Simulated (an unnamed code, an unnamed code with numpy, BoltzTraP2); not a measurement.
# BeCdO2 (invented, CuAu-ordered zincblende type): band edges, effective masses and transport, part 3 of 3

How do electrons and holes move in BeCdO2 (invented, CuAu-ordered zincblende type)? Find the band edges, their curvature and the transport coefficients against doping.

unnamed code; DFT PBE, scalar-relativistic, plane waves, PAW.

So far, gap on the ground-state mesh (eV): step 2 (a first look on a coarse mesh) 0.839; step 3 (rough relaxation) 0.933; step 4 (relaxation) 0.928; step 5 (tighter thresholds) 0.928; step 9 (curvature at the band edges) 0.928.

**10. Boltzmann transport at constant relaxation time**

The bands are interpolated by star functions and summed on a fine mesh. With rigid bands and one relaxation time τ, the Seebeck coefficient is free of τ and the conductivities scale with it.

This step: DFT PBE, scalar-relativistic, plane waves, PAW (unnamed code with numpy post-processing).

This step gave:

- hole density-of-states mass at 300 K: 4.04 m_e, all valleys
- electron density-of-states mass at 300 K: 0.233 m_e, all valleys; rough where light
- gap used: 0.9281 eV

Rigid bands, constant relaxation time; rows that the mesh does not resolve are left out; y agrees with x. Transport, by row, the first 40 of 46 rows:

| T (K) | doping (cm^-3, + holes) | mu - E_VBM (eV) | S x (uV/K) | S z (uV/K) | sigma/tau x (1/(Ω m s)) | sigma/tau z (1/(Ω m s)) | kappa_e/tau x (W/(m K s)) | kappa_e/tau z (W/(m K s)) | S² sigma/tau x (W/(m K² s)) | S² sigma/tau z (W/(m K² s)) | R_H, B along z (cm³/C) | Lorenz number (1e-8 V²/K²) | conductivity mass (m_e) | minority/majority carriers | mean S with tau ~ 1/DOS (uV/K) |
| --- | --- | --- | --- | --- | --- | --- | --- | --- | --- | --- | --- | --- | --- | --- | --- |
| 300 | -1.00e21 | 1.845 | -11.2 | -13.9 | 4.54e19 | 5.43e19 | 3.31e14 | 3.94e14 | 5.68e9 | 1.05e10 | -0.00625 | 2.43 | 0.583 | 2.10e-32 | -0.5 |
| 300 | -3.00e20 | 1.44 | -19.9 | -23.1 | 2.02e19 | 2.05e19 | 1.48e14 | 1.49e14 | 7.98e9 | 1.10e10 | -0.0209 | 2.43 | 0.416 | 4.40e-25 | -5.2 |
| 300 | -1.00e20 | 1.21 | -35.8 | -40.5 | 8.90e18 | 7.85e18 | 6.33e13 | 5.61e13 | 1.14e10 | 1.29e10 | -0.0627 | 2.37 | 0.33 | 9.60e-21 | -15.2 |
| 300 | -3.00e19 | 1.064 | -72.6 | -78 | 3.24e18 | 2.57e18 | 2.16e13 | 1.75e13 | 1.71e10 | 1.57e10 | -0.209 | 2.24 | 0.28 | 9.10e-18 | -41.8 |
| 300 | -3.00e18 | 0.9387 | -216.6 | -220.7 | 3.72e17 | 2.78e17 | 2.11e12 | 1.64e12 | 1.75e10 | 1.35e10 | -2.09 | 1.92 | 0.248 | 1.20e-14 | -170.8 |
| 300 | -1.00e18 | 0.9043 | -305.5 | -309 | 1.26e17 | 9.35e16 | 6.95e11 | 5.41e11 | 1.17e10 | 8.92e9 | -6.28 | 1.87 | 0.245 | 1.30e-13 | -256.9 |
| 300 | -1.00e17 | 0.842 | -501.1 | -504.3 | 1.26e16 | 9.39e15 | 6.90e10 | 5.37e10 | 3.17e9 | 2.39e9 | -62.8 | 1.84 | 0.244 | 1.50e-11 | -451.2 |
| 300 | 1.00e17 | 0.197 | 870.1 | 865.8 | 1.02e15 | 1.35e15 | 6.21e9 | 7.34e9 | 7.69e8 | 1.01e9 | 308 | 1.95 | 2.5 | 1.50e-11 | 805 |
| 300 | 1.00e18 | 0.1374 | 671.7 | 667.4 | 1.02e16 | 1.35e16 | 6.21e10 | 7.34e10 | 4.58e9 | 6.00e9 | 30.8 | 1.95 | 2.5 | 1.50e-13 | 606.6 |
| 300 | 3.00e18 | 0.1089 | 577.2 | 572.8 | 3.05e16 | 4.04e16 | 1.86e11 | 2.20e11 | 1.01e10 | 1.32e10 | 10.3 | 1.95 | 2.5 | 1.60e-14 | 512.1 |
| 300 | 1.00e19 | 0.0775 | 473.8 | 469.5 | 1.01e17 | 1.34e17 | 6.22e11 | 7.34e11 | 2.28e10 | 2.96e10 | 3.08 | 1.96 | 2.51 | 1.50e-15 | 408.7 |
| 300 | 3.00e19 | 0.0483 | 380.2 | 375.8 | 3.03e17 | 4.02e17 | 1.87e12 | 2.20e12 | 4.38e10 | 5.67e10 | 1.03 | 1.97 | 2.52 | 1.60e-16 | 315.1 |
| 300 | 1.00e20 | 0.0143 | 280.2 | 275.6 | 9.98e17 | 1.32e18 | 6.33e12 | 7.37e12 | 7.84e10 | 1.00e11 | 0.31 | 2.01 | 2.55 | 1.30e-17 | 215 |
| 300 | 3.00e20 | -0.0217 | 196.3 | 190.4 | 2.88e18 | 3.80e18 | 1.95e13 | 2.21e13 | 1.11e11 | 1.38e11 | 0.105 | 2.13 | 2.65 | 1.00e-18 | 129.8 |
| 300 | 1.00e21 | -0.0746 | 128.2 | 114.5 | 8.61e18 | 1.12e19 | 6.79e13 | 7.16e13 | 1.41e11 | 1.46e11 | 0.0324 | 2.44 | 2.98 | 4.00e-20 | 51.2 |
| 600 | -1.00e21 | 1.839 | -22.2 | -26.7 | 4.51e19 | 5.39e19 | 6.53e14 | 7.80e14 | 2.22e10 | 3.84e10 | -0.00629 | 2.41 | 0.587 | 2.80e-16 | -0.8 |
| 600 | -3.00e20 | 1.433 | -39.7 | -47 | 2.00e19 | 2.03e19 | 2.83e14 | 2.90e14 | 3.16e10 | 4.49e10 | -0.021 | 2.37 | 0.42 | 2.50e-12 | -10.5 |
| 600 | -1.00e20 | 1.199 | -71.2 | -80.1 | 8.64e18 | 7.72e18 | 1.15e14 | 1.05e14 | 4.38e10 | 4.95e10 | -0.0633 | 2.24 | 0.338 | 6.70e-10 | -33.3 |
| 600 | -3.00e19 | 1.044 | -132.3 | -141.5 | 3.06e18 | 2.50e18 | 3.68e13 | 3.18e13 | 5.35e10 | 5.02e10 | -0.211 | 2.04 | 0.294 | 4.50e-8 | -86.3 |
| 600 | -1.00e19 | 0.9542 | -209.1 | -217.9 | 1.09e18 | 8.64e17 | 1.23e13 | 1.04e13 | 4.77e10 | 4.10e10 | -0.634 | 1.92 | 0.278 | 7.70e-7 | -158.9 |
| 600 | -3.00e18 | 0.8791 | -305.5 | -314 | 3.36e17 | 2.63e17 | 3.67e12 | 3.09e12 | 3.14e10 | 2.59e10 | -2.11 | 1.86 | 0.271 | 1.10e-5 | -253 |
| 600 | -1.00e18 | 0.8185 | -398 | -406.3 | 1.13e17 | 8.81e16 | 1.22e12 | 1.03e12 | 1.79e10 | 1.45e10 | -6.34 | 1.84 | 0.269 | 1.10e-4 | -344.7 |
| 600 | -1.00e17 | 0.6982 | -592.9 | -600.5 | 1.15e16 | 8.93e15 | 1.44e11 | 1.27e11 | 4.04e9 | 3.22e9 | -62.6 | 2.17 | 0.268 | 0.011 | -540.8 |
| 600 | 1.00e17 | 0.4637 | 754.9 | 797.6 | 9.46e14 | 1.04e15 | 2.71e11 | 2.14e11 | 5.39e8 | 6.60e8 | 120 | 43 | 2.92 | 0.011 | -783.5 |
| 600 | 1.00e18 | 0.3452 | 815.6 | 780.8 | 8.15e15 | 9.32e15 | 1.45e11 | 1.14e11 | 5.42e9 | 5.68e9 | 29.1 | 2.62 | 3.3 | 1.10e-4 | 537 |
| 600 | 3.00e18 | 0.2884 | 723.7 | 688 | 2.44e16 | 2.79e16 | 3.54e11 | 2.81e11 | 1.28e10 | 1.32e10 | 9.78 | 2.15 | 3.3 | 1.20e-5 | 600 |
| 600 | 1.00e19 | 0.226 | 620.4 | 584.6 | 8.13e16 | 9.30e16 | 1.15e12 | 9.12e11 | 3.13e10 | 3.18e10 | 2.94 | 2.09 | 3.31 | 1.10e-6 | 509.4 |
| 600 | 3.00e19 | 0.1689 | 526.3 | 490.3 | 2.44e17 | 2.78e17 | 3.43e12 | 2.72e12 | 6.75e10 | 6.69e10 | 0.978 | 2.09 | 3.31 | 1.20e-7 | 416.3 |
| 600 | 1.00e20 | 0.1055 | 424.5 | 388 | 8.07e17 | 9.18e17 | 1.14e13 | 9.01e12 | 1.45e11 | 1.38e11 | 0.292 | 2.09 | 3.34 | 1.10e-8 | 314.1 |
| 600 | 3.00e20 | 0.0455 | 334.9 | 297.1 | 2.39e18 | 2.68e18 | 3.35e13 | 2.64e13 | 2.68e11 | 2.37e11 | 0.0965 | 2.09 | 3.4 | 1.10e-9 | 223.4 |
| 600 | 1.00e21 | -0.0264 | 246.6 | 205.2 | 7.63e18 | 8.18e18 | 1.05e14 | 8.15e13 | 4.64e11 | 3.45e11 | 0.0278 | 2.07 | 3.61 | 8.30e-11 | 133.1 |
| 900 | -3.00e20 | 1.42 | -59.6 | -69.8 | 1.96e19 | 2.00e19 | 4.01e14 | 4.17e14 | 6.96e10 | 9.75e10 | -0.0213 | 2.29 | 0.428 | 7.10e-8 | -18.1 |
| 900 | -1.00e20 | 1.18 | -103.8 | -115.7 | 8.27e18 | 7.53e18 | 1.55e14 | 1.48e14 | 8.90e10 | 1.01e11 | -0.0641 | 2.12 | 0.351 | 4.70e-6 | -54.5 |
| 900 | -3.00e19 | 1.011 | -178.2 | -190.4 | 2.85e18 | 2.42e18 | 4.89e13 | 4.48e13 | 9.03e10 | 8.75e10 | -0.214 | 1.96 | 0.313 | 1.40e-4 | -124.1 |
| 900 | -1.00e19 | 0.9004 | -261.6 | -273.7 | 1.00e18 | 8.27e17 | 1.67e13 | 1.51e13 | 6.85e10 | 6.20e10 | -0.641 | 1.9 | 0.299 | 0.0017 | -205.6 |
| 900 | -3.00e18 | 0.799 | -357.5 | -369.2 | 3.13e17 | 2.56e17 | 5.95e12 | 5.34e12 | 4.00e10 | 3.49e10 | -2.09 | 2.17 | 0.294 | 0.021 | -302.5 |
| 900 | -1.00e18 | 0.7219 | -426.1 | -436.3 | 1.22e17 | 9.93e16 | 4.37e12 | 3.90e12 | 2.21e10 | 1.89e10 | -5.35 | 4.1 | - | 0.15 | -383.6 |
| 900 | -1.00e17 | 0.6558 | -435 | -438.4 | 5.50e16 | 4.52e16 | 6.30e12 | 5.57e12 | 1.04e10 | 8.68e9 | -11.2 | 13 | - | 0.8 | -456.1 |
| 900 | 1.00e17 | 0.6388 | -414.3 | -413.8 | 4.55e16 | 3.75e16 | 7.30e12 | 6.42e12 | 7.80e9 | 6.42e9 | -13.1 | 18.2 | - | 0.8 | -479.6 |
| 900 | 1.00e18 | 0.5736 | -136.3 | -116 | 2.65e16 | 2.26e16 | 1.17e13 | 9.97e12 | 4.93e8 | 3.04e8 | -15 | 49.2 | - | 0.15 | -559.8 |

Mean of the diagonal. Seebeck coefficient against p-type doping:

| p-type doping (cm^-3) | 300 K (μV/K) | 600 K (μV/K) | 900 K (μV/K) |
| --- | --- | --- | --- |
| 1.0e17 | 869 | 769 | -414 |
| 1.0e18 | 670 | 804 | -130 |
| 3.0e18 | 576 | 712 | 435 |
| 1.0e19 | 472 | 608 | 637 |
| 3.0e19 | 379 | 514 | 579 |
| 1.0e20 | 279 | 412 | 480 |
| 3.0e20 | 194 | 322 | 387 |
| 1.0e21 | 124 | 233 | 289 |

The density of states has structure finer than the step of the table below, so its rows give means over 0.1 eV, whole bins alone (the curve runs from -1.5 to 2.42 eV). Peaks (eV: height): -0.26: 8.96.

Density of states against energy, zero at the valence-band maximum; means over each step:

energy (eV), density of states (states/eV/cell) and a bar:
```
     -1.4       2.08 ###########
     -1.3       2.01 ###########
     -1.2       2.03 ###########
     -1.1       2.19 ############
     -1.0       1.99 ###########
     -0.9       1.82 ##########
     -0.8       1.77 ##########
     -0.7       1.55 ########
     -0.6       1.43 ########
     -0.5       1.63 #########
     -0.4       2.61 ##############
     -0.3       5.51 ##############################
     -0.2       4.33 ########################
     -0.1       1.01 ######
      0.0       0.18 #
      0.1       0.00 
      0.2       0.00 
      0.3       0.00 
      0.4       0.00 
      0.5       0.00 
      0.6       0.00 
      0.7       0.00 
      0.8       0.00 
      0.9       0.00 
      1.0       0.01 
      1.1       0.02 
      1.2       0.03 
      1.3       0.04 
      1.4       0.05 
      1.5       0.06 
      1.6       0.07 
      1.7       0.08 
      1.8       0.10 #
      1.9       0.12 #
      2.0       0.14 #
      2.1       0.16 #
      2.2       0.18 #
      2.3       0.21 #
```

The hot, lightly doped rows show conduction by both carriers. Its onset is set by the gap, which a semilocal level does not get right.

Settings: bands on 20×20×12 points, 2845 star functions (5 a point), sums on 108×108×70; no shift of the gap.

The thermal density-of-states mass of electrons, 0.23 mₑ, agrees with 0.22 mₑ from the curvature and the valley count.

**11. BoltzTraP2**

BoltzTraP2 reads the same dense bands, as an independent check.

This step: DFT PBE, scalar-relativistic, plane waves, PAW; rigid bands, constant relaxation time (BoltzTraP2 26.3.1).

Launch:

```
$ btp2 -vv -n 2 interpolate -m 3 -e -0.1 -E 0.1 boltztrap.boltztrap
$ btp2 -vv -n 2 integrate interpolation.bt2 300:801:250
```

Numbers of over 12 decimals in the logs are rounded to 6 here.

Log:

```text
[... loader messages cut ...]
INFO    │ successfully loaded a VASP calculation
INFO    │ Fermi energy: 0.350986
INFO    │ Number of independent second-order linear response tensors: 2
INFO    │ Nvalence (before BANDANA) = 34.0
INFO    │ BANDANA output
INFO    │ 13 0.204695 0.255534 True
INFO    │ 14 0.234335 0.293641 True
INFO    │ 15 0.237767 0.333932 True
INFO    │ 16 0.275647 0.333932 True
INFO    │ 17 0.368038 0.590593 True
INFO    │ Nvalence (after BANDANA chops off low and high lying bands) = 8.0
INFO    │ there are 462 irreducible k points in the input
INFO    │ 1386 irreducible k points have been requested
INFO    │ 16 unique rotations
INFO    │ 22176 total k points in the sphere
INFO    │ 1656 irreducible k points have been generated
INFO    │ the interpolation took 0.31 s
INFO    │ about to save the results to <dir>
INFO    │ saving the results took 0.0414 s
INFO    │ successfully loaded a BT2 calculation
INFO    │ Fermi energy: 0.350986
INFO    │ sucessfully loaded interpolation.bt2
INFO    │ rebuilding the bands took 0.158 s
INFO    │ computing the DOS took 0.0491 s
INFO    │ smoothing the DOS took 0.000376 s
INFO    │ Temperatures: [300. 550. 800.]
INFO    │ Fermi level from DFT: 0.350986
INFO    │ Refined Fermi level: 0.351163
INFO    │ Intrinsic chemical potential for each T: [0.35116283 0.35116283 0.35116283]
INFO    │ Chemical potentials: [0.22867052 0.2291453  0.22962007 0.23009485 0.23056963 0.2310444
INFO    │  ...
INFO    │ computing the FD moments took 0.115 s
INFO    │ trace output file: interpolation.trace
INFO    │ conductivity/seebeck output file: interpolation.condtens
INFO    │ Hall coefficient output file: interpolation.halltens
INFO    │ JSON output file: interpolation.btj
```

Wall time 2.8 s (2 threads of AMD EPYC 9R45, shared host); peak memory 0.52 GiB.

Resolved: 1.6 or more steps of the interpolation mesh to the thermal or Fermi wavevector, and some 400 points in the thermal shell; interpolated between the rows of .condtens and .halltens to the stated doping; y agrees with x. Transport, by row:

| T (K) | doping (cm^-3, + holes) | mu - E_VBM (eV) | S x (uV/K) | S z (uV/K) | sigma/tau x (1/(Ω m s)) | sigma/tau z (1/(Ω m s)) | kappa_e/tau x (W/(m K s)) | kappa_e/tau z (W/(m K s)) | R_H xyz, B along z (cm³/C) | resolved by the mesh |
| --- | --- | --- | --- | --- | --- | --- | --- | --- | --- | --- |
| 300 | -1.00e21 | 1.844 | -2.1 | -3.7 | 4.67e19 | 4.87e19 | 3.29e14 | 4.00e14 | -0.00612 | no |
| 300 | -3.00e20 | 1.443 | -42.2 | -45.4 | 2.01e19 | 2.16e19 | 1.50e14 | 1.41e14 | -0.0209 | no |
| 300 | -1.00e20 | 1.212 | -53 | -70.1 | 8.12e18 | 8.16e18 | 6.91e13 | 5.11e13 | -0.0682 | no |
| 300 | -3.00e19 | 1.065 | -87.5 | -82.5 | 2.93e18 | 2.79e18 | 2.42e13 | 1.69e13 | -0.231 | no |
| 300 | -1.00e19 | 0.9893 | -122.3 | -140.7 | 1.23e18 | 8.92e17 | 6.88e12 | 5.92e12 | -0.611 | no |
| 300 | -1.00e18 | 0.9046 | -322.4 | -295.7 | 1.20e17 | 1.01e17 | 5.29e11 | 6.13e11 | -6.48 | no |
| 300 | 1.00e18 | 0.1374 | 681.1 | 664.5 | 1.02e16 | 1.38e16 | 5.47e10 | 7.57e10 | 30.2 | yes |
| 300 | 1.00e19 | 0.0775 | 482.8 | 466.7 | 1.02e17 | 1.37e17 | 5.53e11 | 7.60e11 | 3.03 | yes |
| 300 | 3.00e19 | 0.0483 | 388.2 | 373.2 | 3.06e17 | 4.10e17 | 1.68e12 | 2.28e12 | 1.02 | yes |
| 300 | 1.00e20 | 0.0142 | 284.9 | 273.6 | 1.02e18 | 1.34e18 | 5.78e12 | 7.60e12 | 0.309 | yes |
| 300 | 3.00e20 | -0.0217 | 193.6 | 190 | 3.04e18 | 3.84e18 | 1.88e13 | 2.25e13 | 0.107 | yes |
| 300 | 1.00e21 | -0.0745 | 120 | 114.2 | 8.72e18 | 1.13e19 | 7.17e13 | 7.11e13 | 0.0331 | yes |
| 550 | -1.00e21 | 1.84 | -19.8 | -24.9 | 4.56e19 | 5.18e19 | 5.95e14 | 7.54e14 | -0.00622 | yes |
| 550 | -3.00e20 | 1.434 | -40 | -47.5 | 2.02e19 | 2.07e19 | 2.60e14 | 2.58e14 | -0.0208 | no |
| 550 | -1.00e20 | 1.202 | -67.4 | -77.8 | 8.60e18 | 7.86e18 | 1.10e14 | 9.45e13 | -0.0638 | no |
| 550 | -3.00e19 | 1.049 | -127 | -129.6 | 3.06e18 | 2.60e18 | 3.44e13 | 2.95e13 | -0.213 | no |
| 550 | -1.00e19 | 0.9617 | -197.4 | -207 | 1.10e18 | 8.89e17 | 1.17e13 | 9.72e12 | -0.638 | no |
| 550 | -1.00e18 | 0.8349 | -388.1 | -391.2 | 1.14e17 | 9.16e16 | 1.10e12 | 9.92e11 | -6.39 | no |
| 550 | 1.00e18 | 0.3076 | 797.6 | 766.6 | 8.52e15 | 1.00e16 | 1.15e11 | 9.68e10 | 30.3 | yes |
| 550 | 1.00e19 | 0.1983 | 600 | 568.8 | 8.51e16 | 1.00e17 | 1.11e12 | 9.36e11 | 3.03 | yes |
| 550 | 3.00e19 | 0.1459 | 505.9 | 474.6 | 2.55e17 | 2.99e17 | 3.34e12 | 2.80e12 | 1.01 | yes |
| 550 | 1.00e20 | 0.0875 | 404.1 | 372.6 | 8.45e17 | 9.86e17 | 1.11e13 | 9.26e12 | 0.303 | yes |
| 550 | 3.00e20 | 0.0318 | 314.9 | 282.6 | 2.49e18 | 2.87e18 | 3.31e13 | 2.71e13 | 0.101 | yes |
| 550 | 1.00e21 | -0.036 | 229.7 | 192.8 | 7.85e18 | 8.67e18 | 1.05e14 | 8.34e13 | 0.029 | yes |
| 800 | -1.00e21 | 1.834 | -30 | -35.9 | 4.50e19 | 5.28e19 | 8.56e14 | 1.04e15 | -0.0063 | yes |
| 800 | -3.00e20 | 1.425 | -53.4 | -63 | 1.98e19 | 2.02e19 | 3.62e14 | 3.71e14 | -0.0211 | no |
| 800 | -1.00e20 | 1.187 | -93.7 | -104 | 8.40e18 | 7.66e18 | 1.43e14 | 1.34e14 | -0.0639 | no |
| 800 | -3.00e19 | 1.024 | -165.3 | -173.6 | 2.91e18 | 2.49e18 | 4.49e13 | 4.10e13 | -0.214 | no |
| 800 | -1.00e19 | 0.9202 | -246.8 | -255.9 | 1.02e18 | 8.55e17 | 1.52e13 | 1.36e13 | -0.643 | no |
| 800 | -1.00e18 | 0.7498 | -433.7 | -441.1 | 1.08e17 | 8.97e16 | 1.98e12 | 1.81e12 | -6.23 | no |
| 800 | 1.00e18 | 0.5019 | 408.6 | 430.2 | 1.07e16 | 1.01e16 | 4.68e12 | 3.87e12 | -3.71 | yes |
| 800 | 1.00e19 | 0.345 | 667.8 | 623.9 | 7.46e16 | 7.40e16 | 1.81e12 | 1.32e12 | 2.6 | yes |
| 800 | 3.00e19 | 0.2691 | 579.5 | 534.4 | 2.23e17 | 2.21e17 | 3.66e12 | 2.56e12 | 0.885 | yes |
| 800 | 1.00e20 | 0.1853 | 477.3 | 432 | 7.40e17 | 7.30e17 | 1.15e13 | 7.94e12 | 0.265 | yes |
| 800 | 3.00e20 | 0.1075 | 385.1 | 339.4 | 2.20e18 | 2.15e18 | 3.38e13 | 2.32e13 | 0.0874 | yes |
| 800 | 1.00e21 | 0.0179 | 288.8 | 242 | 7.15e18 | 6.72e18 | 1.07e14 | 7.25e13 | 0.0251 | yes |

Where its mesh resolves the carriers it lies within 6 µV/K of the own sums, in the mean over directions.

**12. What came out**

| Property | Result |
| --- | --- |
| gap | 0.928 eV, direct |
| valence-band maximum | Γ |
| conduction-band minimum | Γ |
| electron masses (mₑ) | 0.195, 0.195, 0.286 |
| hole masses along [100], from the top branch down (mₑ) | 27.9, 0.33 |
| hole masses along [001], from the top branch down (mₑ) | 1.71, 1.71 |
| Seebeck coefficient at 300 K, p-type 1e19 cm⁻³ (x, y, z) | 474, 474, 470 µV/K |

In words: BeCdO2 (invented, CuAu-ordered zincblende type) has a direct gap of 0.93 eV at this level, from Γ to Γ, with conductivity masses of 0.22 mₑ (from the curvature) for electrons and 2.5 mₑ (thermal average) for holes. The valence top is 2-fold degenerate, so holes have several branches whose masses depend on direction. At 1e20 cm⁻³ and 300 K the power factor over τ is larger for holes, by a factor of 7.2; equal relaxation times are assumed, which favours heavy bands. At low doping and high temperature, carriers excited across this gap cut the Seebeck coefficient and raise the Lorenz number. BoltzTraP2 and the finer own interpolation differ by 5 µV/K in the median over 6 shared points, 6 at most. Between 1e17 and 1e18 cm⁻³ the Seebeck coefficient of holes falls by 198 µV/K, the (k/e) ln 10 = 198 µV/K a decade of a non-degenerate gas. The Lorenz number goes from 1.95 there (1.86 for one parabolic band at constant τ) to 2.44 at 1e21 cm⁻³, near the degenerate limit of 2.44, in 1e-8 V²/K². Semilocal functionals usually give gaps that are too small, and light masses that are too light along with them. Spin–orbit coupling is left out, which can shift and split bands of the heavier elements. The structure was built on a prototype and is not known to exist; its stability against other structures was not tested. Heavy hole masses rest on level differences of a few meV, which the changing plane-wave count disturbs at this cutoff; they can be off by a quarter.

[Launcher and loader lines and one remark on files are left out of these logs.]

[Logs are printed without paths, hosts, clocks, repeated set-up lines and the standing remarks that a program may print on its own settings, such as how far it seeks lower states.]

[Hosts, paths, dates, database ids (printed as entryN), source tags and the programs' standing remarks are cut or masked in the printed files.]
